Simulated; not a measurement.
**Structural relaxation of Ge(100) slab, H on the bottom face, dimerised (48 atoms)**

Aim: bring Ge(100) slab, H on the bottom face, dimerised (48 atoms) to a nearby minimum of the energy and see what moves.

Calculated with an electronic-structure code; Kohn-Sham DFT, PBE, PAW (set soft_2), plane waves.

## (1) The structure

The cell holds 48 atoms: 32 Ge and 16 H. Cell: a = 16.003 Å, b = 8.002 Å, c = 15.127 Å, α = 90.0°, β = 90.0°, γ = 90.0°. It derives from Ge (diamond-structure). Diamond-structure Ge (a = 5.658 Å), (100) slab of 4 atomic planes, 4 x 2 surface cells, H on the broken bonds of the bottom face, 10 Å of vacuum; top atoms paired into dimers, p(2x2) buckling; displaced by a Gaussian of 0.02 Å. Regions: slab, 32 atoms (32 Ge); hydrogen, 16 atoms (16 H). Vacuum lies along c.

What the set-up can't give: The main run has no spin polarisation, so any moments at edges, vacancies or dangling bonds can't form in it.

## (2) Single point at the start

A single point comes first, to see the forces before anything moves.

input.yaml

```yaml
crystal:
  lattice:
    - [16.00324, 0.0, 0.0]
    - [0.0, 8.00162, 0.0]
    - [0.0, 0.0, 15.12685]
  atoms:
    - { symbol: Ge, position: [0.12606, 0.25051, 0.38776] }
    - { symbol: Ge, position: [5.0e-05, 0.25016, 0.47999] }
    - { symbol: Ge, position: [0.00045, 0.49968, 0.57517] }
    - { symbol: Ge, position: [0.126, 0.0981, 0.66841] }
    - { symbol: Ge, position: [0.12439, 0.7517, 0.39165] }
    - { symbol: Ge, position: [0.00186, 0.75539, 0.4801] }
    - { symbol: Ge, position: [0.00272, 0.99774, 0.57642] }
    - { symbol: Ge, position: [0.12521, 0.4035, 0.62402] }
    - { symbol: Ge, position: [0.37433, 0.25049, 0.3896] }
    - { symbol: Ge, position: [0.25126, 0.25447, 0.48102] }
    - { symbol: Ge, position: [0.25133, 0.50041, 0.57838] }
    - { symbol: Ge, position: [0.37825, 0.09518, 0.62312] }
    - { symbol: Ge, position: [0.37787, 0.75327, 0.38673] }
    - { symbol: Ge, position: [0.25039, 0.74606, 0.48324] }
    - { symbol: Ge, position: [0.25153, 0.99591, 0.57767] }
    - { symbol: Ge, position: [0.37815, 0.40267, 0.66974] }
    - { symbol: Ge, position: [0.62582, 0.24946, 0.39082] }
    - { symbol: Ge, position: [0.50197, 0.25122, 0.48229] }
    - { symbol: Ge, position: [0.50336, 0.50067, 0.57653] }
    - { symbol: Ge, position: [0.62761, 0.09897, 0.66839] }
    - { symbol: Ge, position: [0.6281, 0.75117, 0.38804] }
    - { symbol: Ge, position: [0.5016, 0.7495, 0.48074] }
    - { symbol: Ge, position: [0.50142, 0.99472, 0.57594] }
    - { symbol: Ge, position: [0.62482, 0.40029, 0.62375] }
    - { symbol: Ge, position: [0.87628, 0.24782, 0.38718] }
    - { symbol: Ge, position: [0.75126, 0.25063, 0.48276] }
    - { symbol: Ge, position: [0.75227, 0.49564, 0.57644] }
    - { symbol: Ge, position: [0.87538, 0.09586, 0.62333] }
    - { symbol: Ge, position: [0.87482, 0.74712, 0.38961] }
    - { symbol: Ge, position: [0.75086, 0.75378, 0.48273] }
    - { symbol: Ge, position: [0.7518, 0.99806, 0.57509] }
    - { symbol: Ge, position: [0.8786, 0.40393, 0.6691] }
    - { symbol: H, position: [0.12699, 0.09482, 0.3305] }
    - { symbol: H, position: [0.12849, 0.40759, 0.32989] }
    - { symbol: H, position: [0.12735, 0.90424, 0.32933] }
    - { symbol: H, position: [0.12681, 0.59187, 0.32867] }
    - { symbol: H, position: [0.37547, 0.08979, 0.32971] }
    - { symbol: H, position: [0.37658, 0.40617, 0.33055] }
    - { symbol: H, position: [0.37629, 0.59826, 0.33] }
    - { symbol: H, position: [0.37576, 0.90118, 0.33328] }
    - { symbol: H, position: [0.62783, 0.40416, 0.33124] }
    - { symbol: H, position: [0.62623, 0.09743, 0.33091] }
    - { symbol: H, position: [0.62722, 0.58825, 0.33113] }
    - { symbol: H, position: [0.62737, 0.90414, 0.32932] }
    - { symbol: H, position: [0.87563, 0.09536, 0.33216] }
    - { symbol: H, position: [0.87586, 0.40322, 0.33057] }
    - { symbol: H, position: [0.87671, 0.90789, 0.33009] }
    - { symbol: H, position: [0.87604, 0.59584, 0.3313] }
kpoints:
  mp_grid: { grid: [1, 2, 1] }
hamiltonian:
  xc: pbe
scf:
  occupations: { method: fermi_dirac, width: 0.05 }
output:
  forces: true
  populations: true
  dos:
    method: { smearing: { sigma: 0.08 } }
    de: 0.1
    projected:
      site_lists:
        Ge: [Ge]
        H: [H]
        slab: [0, 1, 2, 3, 4, 5, 6, 7, 8, 9, 10, 11, 12, 13, 14, 15, 16, 17, 18, 19, 20, 21, 22, 23, 24, 25, 26, 27, 28, 29, 30, 31]
        hydrogen: [32, 33, 34, 35, 36, 37, 38, 39, 40, 41, 42, 43, 44, 45, 46, 47]
  eigenvalues: true
```

The run is started by

```
dft run input.yaml --threads 8 --pin off --max-ram 15872MiB --backend cpu --events-out ev --progress --plain --runs-dir out
```

Numbers of over 12 decimals in the logs are rounded to 6 here.

Output:

```text
Engine: dft, aarch64-unknown-linux-gnu
Pseudopotentials: kind: paw
Pseudopotential: Ge, paw, valence charge 14, recommended cutoff 420 eV (normal), Ge.paw
Pseudopotential: H, paw, valence charge 1, recommended cutoff 420 eV (normal), H.paw
[... 5 lines on functional and potentials left out ...]
Crystal: 48 atoms, lattice volume = 1937.021 Å³
Basis set: ecut = 420 eV, 37849 PW (Γ), exchange–correlation on 216×108×216 points (8 copies of the dense FFT grid, shifted against one another)
Bands: 280, of which v1, the nominal top of the filled ones, is band 232 counted from 1 (231 counted from 0)
Symmetry: 1 space group operations
Space group: P1 (ITA 1), of the structure as read, at distance tolerance 1.2e-4 Å
k-points: 2
[... 5 lines on functional and potentials left out ...]
Initial density: superposition of atomic densities (neutral atoms: chi_scale 0, normalization atom), corrected by the library's trained network
Initial wavefunctions: pseudopotential atomic-orbital guess
Functional: x = pbe(κ = 0.804, μ = 0.219515), c = pbe(β = 0.066725)
SCF iter   1: F=—  HF=-137677.361445 eV  |F-HF|=—  |Δ(HF+E_count)|=         —  Δρ=2.02e-3  dr2=2.40e-1  ethr=1.77e-3  ⟨swp⟩=5.5  Hψ=1981  notcnv=0  defer=47
preconditioner: auto → LDOS  [metal: Δε(μ)=0.030 eV  Ē_g=21.713 eV  σ=0.050 eV  W_gap=0.15  n_scr=316 (ndim 8)  ℏωp=18.2 eV  f_vac=0.548  D(μ)=21.46/eV (n_scr^D=90)  β→1.0]
SCF iter   2: F=—  HF=-137677.327590 eV  |F-HF|=—  |Δ(HF+E_count)|=   3.39e-2  Δρ=1.37e-3  dr2=5.63e-2  ethr=5.17e-5  ⟨swp⟩=3.0  Hψ=1141  notcnv=0  defer=75
SCF iter   3: F=—  HF=-137677.320140 eV  |F-HF|=—  |Δ(HF+E_count)|=   7.45e-3  Δρ=4.17e-4  dr2=1.49e-2  ethr=1.21e-5  ⟨swp⟩=2.0  Hψ=970  notcnv=0  defer=75
SCF iter   4: F=—  HF=-137677.318525 eV  |F-HF|=—  |Δ(HF+E_count)|=   1.62e-3  Δρ=1.95e-4  dr2=3.29e-3  ethr=3.21e-6  ⟨swp⟩=2.0  Hψ=912  notcnv=0  defer=75
SCF iter   5: F=—  HF=-137677.318205 eV  |F-HF|=—  |Δ(HF+E_count)|=   3.19e-4  Δρ=9.73e-5  dr2=6.76e-4  ethr=7.08e-7  ⟨swp⟩=2.0  Hψ=951  notcnv=0  defer=75
SCF iter   6: F=—  HF=-137677.318069 eV  |F-HF|=—  |Δ(HF+E_count)|=   1.36e-4  Δρ=3.57e-5  dr2=1.17e-4  ethr=1.46e-7  ⟨swp⟩=2.0  Hψ=951  notcnv=0  defer=75
SCF iter   7: F=—  HF=-137677.318054 eV  |F-HF|=—  |Δ(HF+E_count)|=   1.52e-5  Δρ=1.79e-5  dr2=2.17e-5  ethr=2.52e-8  ⟨swp⟩=2.0  Hψ=685  notcnv=0  defer=75
SCF iter   8: F=—  HF=-137677.318639 eV  |F-HF|=—  |Δ(HF+E_count)|=   5.85e-4  Δρ=8.53e-6  dr2=3.97e-6  ethr=4.69e-9  ⟨swp⟩=2.0  Hψ=931  notcnv=0  defer=75
SCF iter   9: F=—  HF=-137677.318639 eV  |F-HF|=—  |Δ(HF+E_count)|=   3.36e-8  Δρ=4.70e-6  dr2=1.34e-6  ethr=8.56e-10  ⟨swp⟩=2.0  Hψ=933  notcnv=0  defer=75
SCF iter  10: F=—  HF=-137677.318639 eV  |F-HF|=—  |Δ(HF+E_count)|=   1.78e-7  Δρ=2.60e-6  dr2=4.02e-7  ethr=2.89e-10  ⟨swp⟩=2.0  Hψ=933  notcnv=0  defer=75
SCF iter  11: F=-137677.318639 eV  HF=-137677.318639 eV  |F-HF|=5.52e-8  |Δ(HF+E_count)|=   5.76e-9  Δρ=1.23e-6  dr2=8.22e-8  ethr=2.16e-11  ⟨swp⟩=12.5  Hψ=2778  notcnv=0
SCF 1 converged in 11 iterations: F = -137677.318639 eV  dr2 = 8.22e-8
  greatest PAW one-centre occupation: 0.998 electrons in one spin orbital (limit 2), on the Ge atom at site 23 (counted from 0), in its partial waves of l = 2
SCF converged after 11 iterations
Free energy (F): -137677.318639 eV
Harris-Foulkes:  -137677.318639 eV  (|F-HF|=5.52e-8)
Internal energy: -137677.156479 eV  (E = F + TS)
E sigma→0 (E₀):  -137677.237559 eV
Entropy (-TS):   -0.162160 eV (-3.378 meV/atom)
Fermi energy:    0.367325 eV
--- Per-component energies (eV) ---
  E_band       = -8310.781512
  E_kinetic    = 3787.981947
  E_local      = -238255.238791  (includes V_loc(G=0)·N_el)
  E_nonlocal   = 13416.987777
  E_hartree    = 112498.737170
  E_xc         = -2559.263725
  E_vxc        = -2247.838111  (∫ρ·V_xc dr)
  E_paw        = -64636.354221  (= ΣΔE_a)
  E_vpaw       = -10010.104316  (= ΣTr[D̂ρ^β])
  E_aug_tail   = -0.009818  (compensation charges beyond the density's cutoff)
  E_ewald      = 38070.003182
  E_smearing   = -0.162160  (= −TS)
  E_closure    = -0.000000  (closes the sum)
  Σ components = -137677.318639   (vs F -137677.318639, Δ=0.00e0)
--- Forces (eV/Å), atoms counted from 1 ---
  atom   1  Ge     0.04226582    -0.10007878     0.37303345
  atom   2  Ge     0.18137490    -0.11111061    -0.49127431
  atom   3  Ge    -1.52728290     0.72999659    -0.40598215
  atom   4  Ge     0.10415480    -0.36803849     0.37337023
  atom   5  Ge     0.58081116    -0.57558058    -0.77301614
  atom   6  Ge    -0.55863803    -0.49178101     0.46056610
  atom   7  Ge     1.22506469    -0.01778964    -0.01514712
  atom   8  Ge     0.10273134    -1.14257935     0.70235557
  atom   9  Ge     0.46500228    -0.14835581    -0.23289437
  atom  10  Ge    -0.32369119    -0.43188771    -0.24820877
  atom  11  Ge     1.66128966     0.34326658    -0.02292331
  atom  12  Ge    -0.50942690     1.22205662     0.74726883
  atom  13  Ge    -0.39334915    -1.43480963     1.81255100
  atom  14  Ge     0.31597319     0.20001681    -0.20468704
[...]
atom  47  H     -0.04674458    -0.55813083     0.14412274
  atom  48  H     -0.00966966    -0.40717648    -0.43996380
  max |Σ_I F_I| component: 1.39e-4 eV/Å
--- Band table (eV) ---
  k-point 0: bands = ["-24.2824", "-24.2608", "-24.2606", "-24.2370", [... 264 levels ...], "4.8212", "4.8615", "4.8935", "4.9031", "4.9293", "4.9415", "4.9559", "5.2127", "5.2294", "5.3128", "5.3179", "5.3437"]
  k-point 1: bands = ["-24.2824", "-24.2609", "-24.2606", "-24.2370", [... 264 levels ...], "5.0529", "5.1263", "5.1483", "5.2715", "5.2940", "5.3341", "5.5266", "5.5516", "5.6135", "5.6303", "5.6489", "5.6966"]
--- Löwdin populations: 48 sites ---
  site symbol       q [e]
     0     Ge     13.8584
     1     Ge     13.9573
     2     Ge     13.9995
[...]
47      H      1.0299
  spilling = 0.002833 (of n_electrons = 464.000000)
```

Wall time 24 s (8 threads of Arm Neoverse V2, shared host); peak memory 5 GiB; 3 min of CPU time.

Numbers from this run:

```yaml
free_energy: -137677.3186 eV
free_energy_per_atom: -2868.2775 eV/atom
scf_cycles: 11
r_m_s_force_component: 0.6348 eV/Å
longest_force: 2.418 eV/Å
fermi_energy: 0.3673 eV
levels_partly_filled_by_over_2_per_cent: 6
spilling_of_the_projection: 0.002833
```

The r.m.s. force component of 0.63 eV/Å sets the starting point.

Neighbours are counted within 2.88 Å (Ge-Ge), 1.89 Å (Ge-H).

Length of the force by element and coordination:

```csv
element,coordination,atoms,mean length of the force (eV/Å),spread,least,most
Ge,all,32,1.10,0.599,0.231,2.42
Ge,3,8,1.04,0.468,0.494,1.60
Ge,4,24,1.12,0.636,0.231,2.42
H,all,16,0.571,0.415,0.127,1.93
```

## (3) Relaxation

The atoms are relaxed in the fixed cell, aiming at the force tolerance of the input.

input.yaml, the sections that differ from step 2:

```yaml
output:
  forces: true
relax:
  f_tol: 0.05
  max_steps: 110
  constraints:
    - { sites: [0, 4, 8, 12, 16, 20, 24, 28, 32, 33, 34, 35, 36, 37, 38, 39, 40, 41, 42, 43, 44, 45, 46, 47], fix: xyz }
# crystal, kpoints, hamiltonian, scf: as in step 2
```

Output:

```text
[...]
Crystal: 48 atoms, lattice volume = 1937.021 Å³
Basis set: ecut = 420 eV, 37849 PW (Γ), exchange–correlation on 216×108×216 points (8 copies of the dense FFT grid, shifted against one another)
Bands: 280, of which v1, the nominal top of the filled ones, is band 232 counted from 1 (231 counted from 0)
Symmetry: 1 space group operations
[...]
k-points: 2
[...]
SCF iter   1: F=—  HF=-137677.361447 eV  |F-HF|=—  |Δ(HF+E_count)|=         —  Δρ=2.02e-3  dr2=2.40e-1  ethr=1.77e-3  ⟨swp⟩=5.5  Hψ=1981  notcnv=0  defer=47
[...]
SCF iter   7: F=-137677.318625 eV  HF=-137677.318639 eV  |F-HF|=1.43e-5  |Δ(HF+E_count)|=   8.13e-6  Δρ=1.79e-5  dr2=2.17e-5  ethr=1.35e-8  ⟨swp⟩=2.5  Hψ=1717  notcnv=0
SCF 1 converged in 7 iterations: F = -137677.318625 eV  dr2 = 2.17e-5
[...]
relax step   1: F+E_penalty+E_count = -137677.31862475 eV  Δ(F+E_penalty+E_count) = +0.000e0 eV  max|allowed force component| = 2.274e0 eV/Å  Δτ_max = 0.0000 Å  (7 SCF iters, dr2 threshold 6.25e-5 eV, accepted)
[...]
relax step   2: F+E_penalty+E_count = -137678.98511215 eV  Δ(F+E_penalty+E_count) = -1.666e0 eV  max|allowed force component| = 8.131e-1 eV/Å  Δτ_max = 0.1986 Å  (6 SCF iters, dr2 threshold 1.00e-4 eV, accepted)
[...]
relax step   3: F+E_penalty+E_count = -137679.47009519 eV  Δ(F+E_penalty+E_count) = -4.850e-1 eV  max|allowed force component| = 2.266e-1 eV/Å  Δτ_max = 0.1980 Å  (6 SCF iters, dr2 threshold 4.13e-5 eV, accepted)
relax step   4: F+E_penalty+E_count = -137679.45459942 eV  Δ(F+E_penalty+E_count) = +1.550e-2 eV  max|allowed force component| = 3.939e-1 eV/Å  Δτ_max = 0.2000 Å  (7 SCF iters, dr2 threshold 3.99e-6 eV, rejected (line search))
relax step   5: F+E_penalty+E_count = -137679.53200600 eV  Δ(F+E_penalty+E_count) = -6.191e-2 eV  max|allowed force component| = 1.096e-1 eV/Å  Δτ_max = 0.1000 Å  (9 SCF iters, accepted)
relax step   6: F+E_penalty+E_count = -137679.53796511 eV  Δ(F+E_penalty+E_count) = -5.959e-3 eV  max|allowed force component| = 7.279e-2 eV/Å  Δτ_max = 0.1000 Å  (8 SCF iters, accepted)
relax step   7: F+E_penalty+E_count = -137679.54302449 eV  Δ(F+E_penalty+E_count) = -5.059e-3 eV  max|allowed force component| = 3.946e-2 eV/Å  Δτ_max = 0.0226 Å  (7 SCF iters, accepted)
relax step   8: F+E_penalty+E_count = -137679.54821431 eV  Δ(F+E_penalty+E_count) = -5.190e-3 eV  max|allowed force component| = 3.612e-2 eV/Å  Δτ_max = 0.0337 Å  (7 SCF iters, accepted)
relax step   9: F+E_penalty+E_count = -137679.54568358 eV  Δ(F+E_penalty+E_count) = +2.531e-3 eV  max|allowed force component| = 9.450e-2 eV/Å  Δτ_max = 0.0889 Å  (8 SCF iters, rejected (line search))
relax step  10: F+E_penalty+E_count = -137679.55541273 eV  Δ(F+E_penalty+E_count) = -7.198e-3 eV  max|allowed force component| = 4.776e-2 eV/Å  Δτ_max = 0.0433 Å  (8 SCF iters, accepted)
relax step  11: F+E_penalty+E_count = -137679.55172396 eV  Δ(F+E_penalty+E_count) = +3.689e-3 eV  max|allowed force component| = 1.243e-1 eV/Å  Δτ_max = 0.0981 Å  (10 SCF iters, rejected (line search))
[...]
relax step  12: F+E_penalty+E_count = -137679.56258129 eV  Δ(F+E_penalty+E_count) = -7.169e-3 eV  max|allowed force component| = 3.336e-2 eV/Å  Δτ_max = 0.0468 Å  (7 SCF iters, accepted)
SCF converged after 7 iterations
Free energy (F): -137679.562581 eV
[...]
Internal energy: -137679.536166 eV  (E = F + TS)
E sigma→0 (E₀):  -137679.549373 eV
Entropy (-TS):   -0.026416 eV (-0.550 meV/atom)
Fermi energy:    0.471775 eV
[...]
--- Forces (eV/Å), atoms counted from 1 ---
  atom   1  Ge    -0.01745341     0.06271360     0.05662449
  atom   2  Ge     0.02594813    -0.01634043    -0.02201596
  atom   3  Ge     0.00502507     0.02953629     0.00104624
  atom   4  Ge     0.00284212     0.01804409     0.00791657
  atom   5  Ge     0.22703447    -0.67430705     0.03982993
  atom   6  Ge     0.00022631     0.00252543     0.02211198
  atom   7  Ge     0.00379128     0.02002540    -0.03335801
  atom   8  Ge    -0.00829732    -0.02468377     0.01689335
  atom   9  Ge    -0.02195391    -0.34589883    -0.40996275
  atom  10  Ge     0.02176727     0.00401781    -0.01814326
  atom  11  Ge     0.01504906    -0.00747462    -0.00136788
  atom  12  Ge    -0.02794555     0.02774280     0.03216066
  atom  13  Ge    -0.02844242    -1.24887984     2.14026494
  atom  14  Ge    -0.00862404     0.00399532    -0.00656473
[...]
atom  47  H     -0.01077045    -0.53639226     0.17175663
  atom  48  H     -0.05261612    -0.41656322    -0.42440379
  max |Σ_I F_I| component: 4.77e-5 eV/Å
--- Relaxed structure (12 steps of the walk, 9 accepted, 0 SCFs on fresh bases) ---
  F+E_penalty+E_count = -137679.56258129 eV   max|allowed force component| = 3.336e-2 eV/Å
  atoms:
    - { symbol: Ge, position: [0.12606, 0.25051, 0.38776] }
    - { symbol: Ge, position: [0.000778843, 0.248429, 0.476786] }
    - { symbol: Ge, position: [0.00251022, 0.487706, 0.578055] }
    - { symbol: Ge, position: [0.122795, 0.071236, 0.692756] }
[...]
- { symbol: H, position: [0.87604, 0.59584, 0.3313] }
```

The job ended after 1.9 min (8 threads; peak memory 4.9 GiB; 15 min of CPU time).

Step by step:

```csv
step,energy less that of the first step (eV),largest force component, free atoms (eV/Å)
1,0.0000,2.2735
2,-1.6665,0.8131
3,-2.1515,0.2266
4,-2.1360,0.3939
5,-2.2134,0.1096
6,-2.2193,0.0728
7,-2.2244,0.0395
8,-2.2296,0.0361
9,-2.2271,0.0945
10,-2.2368,0.0478
11,-2.2331,0.1243
12,-2.2440,0.0334
```

Relaxation steps 4, 9, 11 were tried and not accepted.

The atoms that moved most (Å):

```csv
atom,dx,dy,dz,length
Ge32,0.140,0.202,0.371,0.445
Ge16,0.148,0.213,0.352,0.437
Ge20,-0.085,-0.211,0.370,0.434
Ge4,-0.051,-0.215,0.368,0.430
Ge8,0.186,-0.258,0.123,0.341
Ge12,-0.072,0.264,0.157,0.315
Ge24,0.173,-0.228,0.122,0.311
Ge28,-0.024,0.264,0.161,0.310
```

The relaxation changed the energy by -46.7 meV/atom, and atoms moved by 0.18 Å r.m.s., 0.45 Å at most.

## (4) Local order after relaxation

Bonds before and after, by the cutoffs listed below:

```csv
pair,bonds before,bonds after,mean before (Å),mean after (Å),spread before (Å),spread after (Å)
Ge-Ge,52,52,2.448,2.500,0.094,0.051
Ge-H,16,16,1.526,1.526,0.038,0.038
```

Normalised to the volume that the atoms fill. g(r), total and by pair (bins of 0.1 Å):

```csv
r (Å),total,Ge-Ge,Ge-H,H-H
1.35,0.00,0.00,0.00,0.00
1.45,1.55,0.00,2.11,5.50
1.55,5.36,0.00,8.21,15.40
1.65,0.00,0.00,0.00,0.00
1.75,0.00,0.00,0.00,0.00
1.85,0.00,0.00,0.00,0.00
1.95,0.00,0.00,0.00,0.00
2.05,0.00,0.00,0.00,0.00
2.15,0.00,0.00,0.00,0.00
2.25,0.00,0.00,0.00,0.00
2.35,0.00,0.00,0.00,0.00
2.45,3.41,6.43,0.00,4.93
2.55,2.98,6.00,0.00,2.82
2.65,0.00,0.00,0.00,0.00
2.75,0.00,0.00,0.00,0.00
2.85,0.49,0.00,1.09,0.00
2.95,0.78,0.00,1.75,0.00
3.05,0.14,0.32,0.00,0.00
3.15,0.13,0.30,0.00,0.00
3.25,1.13,0.28,2.26,0.00
3.35,1.07,0.27,2.13,0.00
3.45,0.22,0.50,0.00,0.00
3.55,0.00,0.00,0.00,0.00
3.65,0.20,0.45,0.00,0.00
3.75,0.24,0.53,0.00,0.00
3.85,0.23,0.51,0.00,0.00
3.95,1.77,2.56,0.00,5.70
4.05,2.65,3.39,1.00,6.26
4.15,1.51,1.57,1.83,0.00
4.25,2.20,1.66,2.30,3.95
4.35,1.21,0.16,2.23,1.28
4.45,0.40,0.68,0.22,0.00
4.55,0.52,0.58,0.58,0.00
4.65,1.17,2.07,0.07,1.92
4.75,1.16,2.00,0.00,2.40
4.85,0.34,0.44,0.32,0.00
4.95,0.90,0.12,1.90,0.00
5.05,0.16,0.12,0.23,0.00
5.15,0.05,0.11,0.00,0.00
5.25,0.38,0.27,0.59,0.00
5.35,0.70,0.47,1.10,0.00
5.45,0.60,0.46,0.76,0.60
5.55,0.45,0.44,0.24,1.36
5.65,1.52,1.82,0.19,5.60
```

Bonds by pair of elements; cutoffs follow the first minimum of g(r), held within bounds set by covalent radii, and pairs that aren't listed don't count as bonded:

```csv
pair A-B,cutoff (Å),bonds,mean length (Å),spread (Å),shortest (Å),B about A,A about B
Ge-Ge,2.83,52,2.5,0.051,2.41,3.25,3.25
Ge-H,1.89,16,1.53,0.038,1.43,0.5,1
```

How many atoms have how many bonded neighbours:

```csv
element,mean,1,3,4
Ge,3.75,0,8,24
H,1,16,0,0
```

Bond angles, per cent of each kind in bins of 5°:

```csv
angle (°),Ge-Ge-Ge,Ge-Ge-H
75–80,3.1,0.0
80–85,3.9,0.0
85–90,3.1,0.0
90–95,5.5,0.0
95–100,0.0,0.0
100–105,7.8,0.0
105–110,33.6,65.6
110–115,22.7,34.4
115–120,9.4,0.0
120–125,7.8,0.0
125–130,3.1,0.0
```

Bond angles (no mean is given where the spread exceeds 20°):

```csv
angle,count,mean (°),spread (°)
Ge-Ge-Ge,128,108,11.2
Ge-Ge-H,32,110,1.3
H-Ge-H,8,109,1.8
```

Bond length by coordination (bonds to H left out):

```csv
element,coordination,atoms,mean bond length (Å)
Ge,3,8,2.54
Ge,4,24,2.49
```

For some of the pairs, g(r) has its first main peak near 2.50 Å (Ge-Ge), 1.52 Å (Ge-H) and 1.51 Å (H-H). By these cutoffs 75 % of Ge atoms have 4 and all H atoms have 1 bonded neighbour. The Ge-Ge-Ge angle averages 108° with a spread of 11°.

[end of part 1 of 2]

[Logs are printed without paths, hosts, clocks, repeated set-up lines and the standing remarks that a program may print on its own settings, such as how far it seeks lower states.]

[Hosts, paths, dates, database ids (printed as entryN), source tags and the programs' standing remarks are cut or masked in the printed files.]
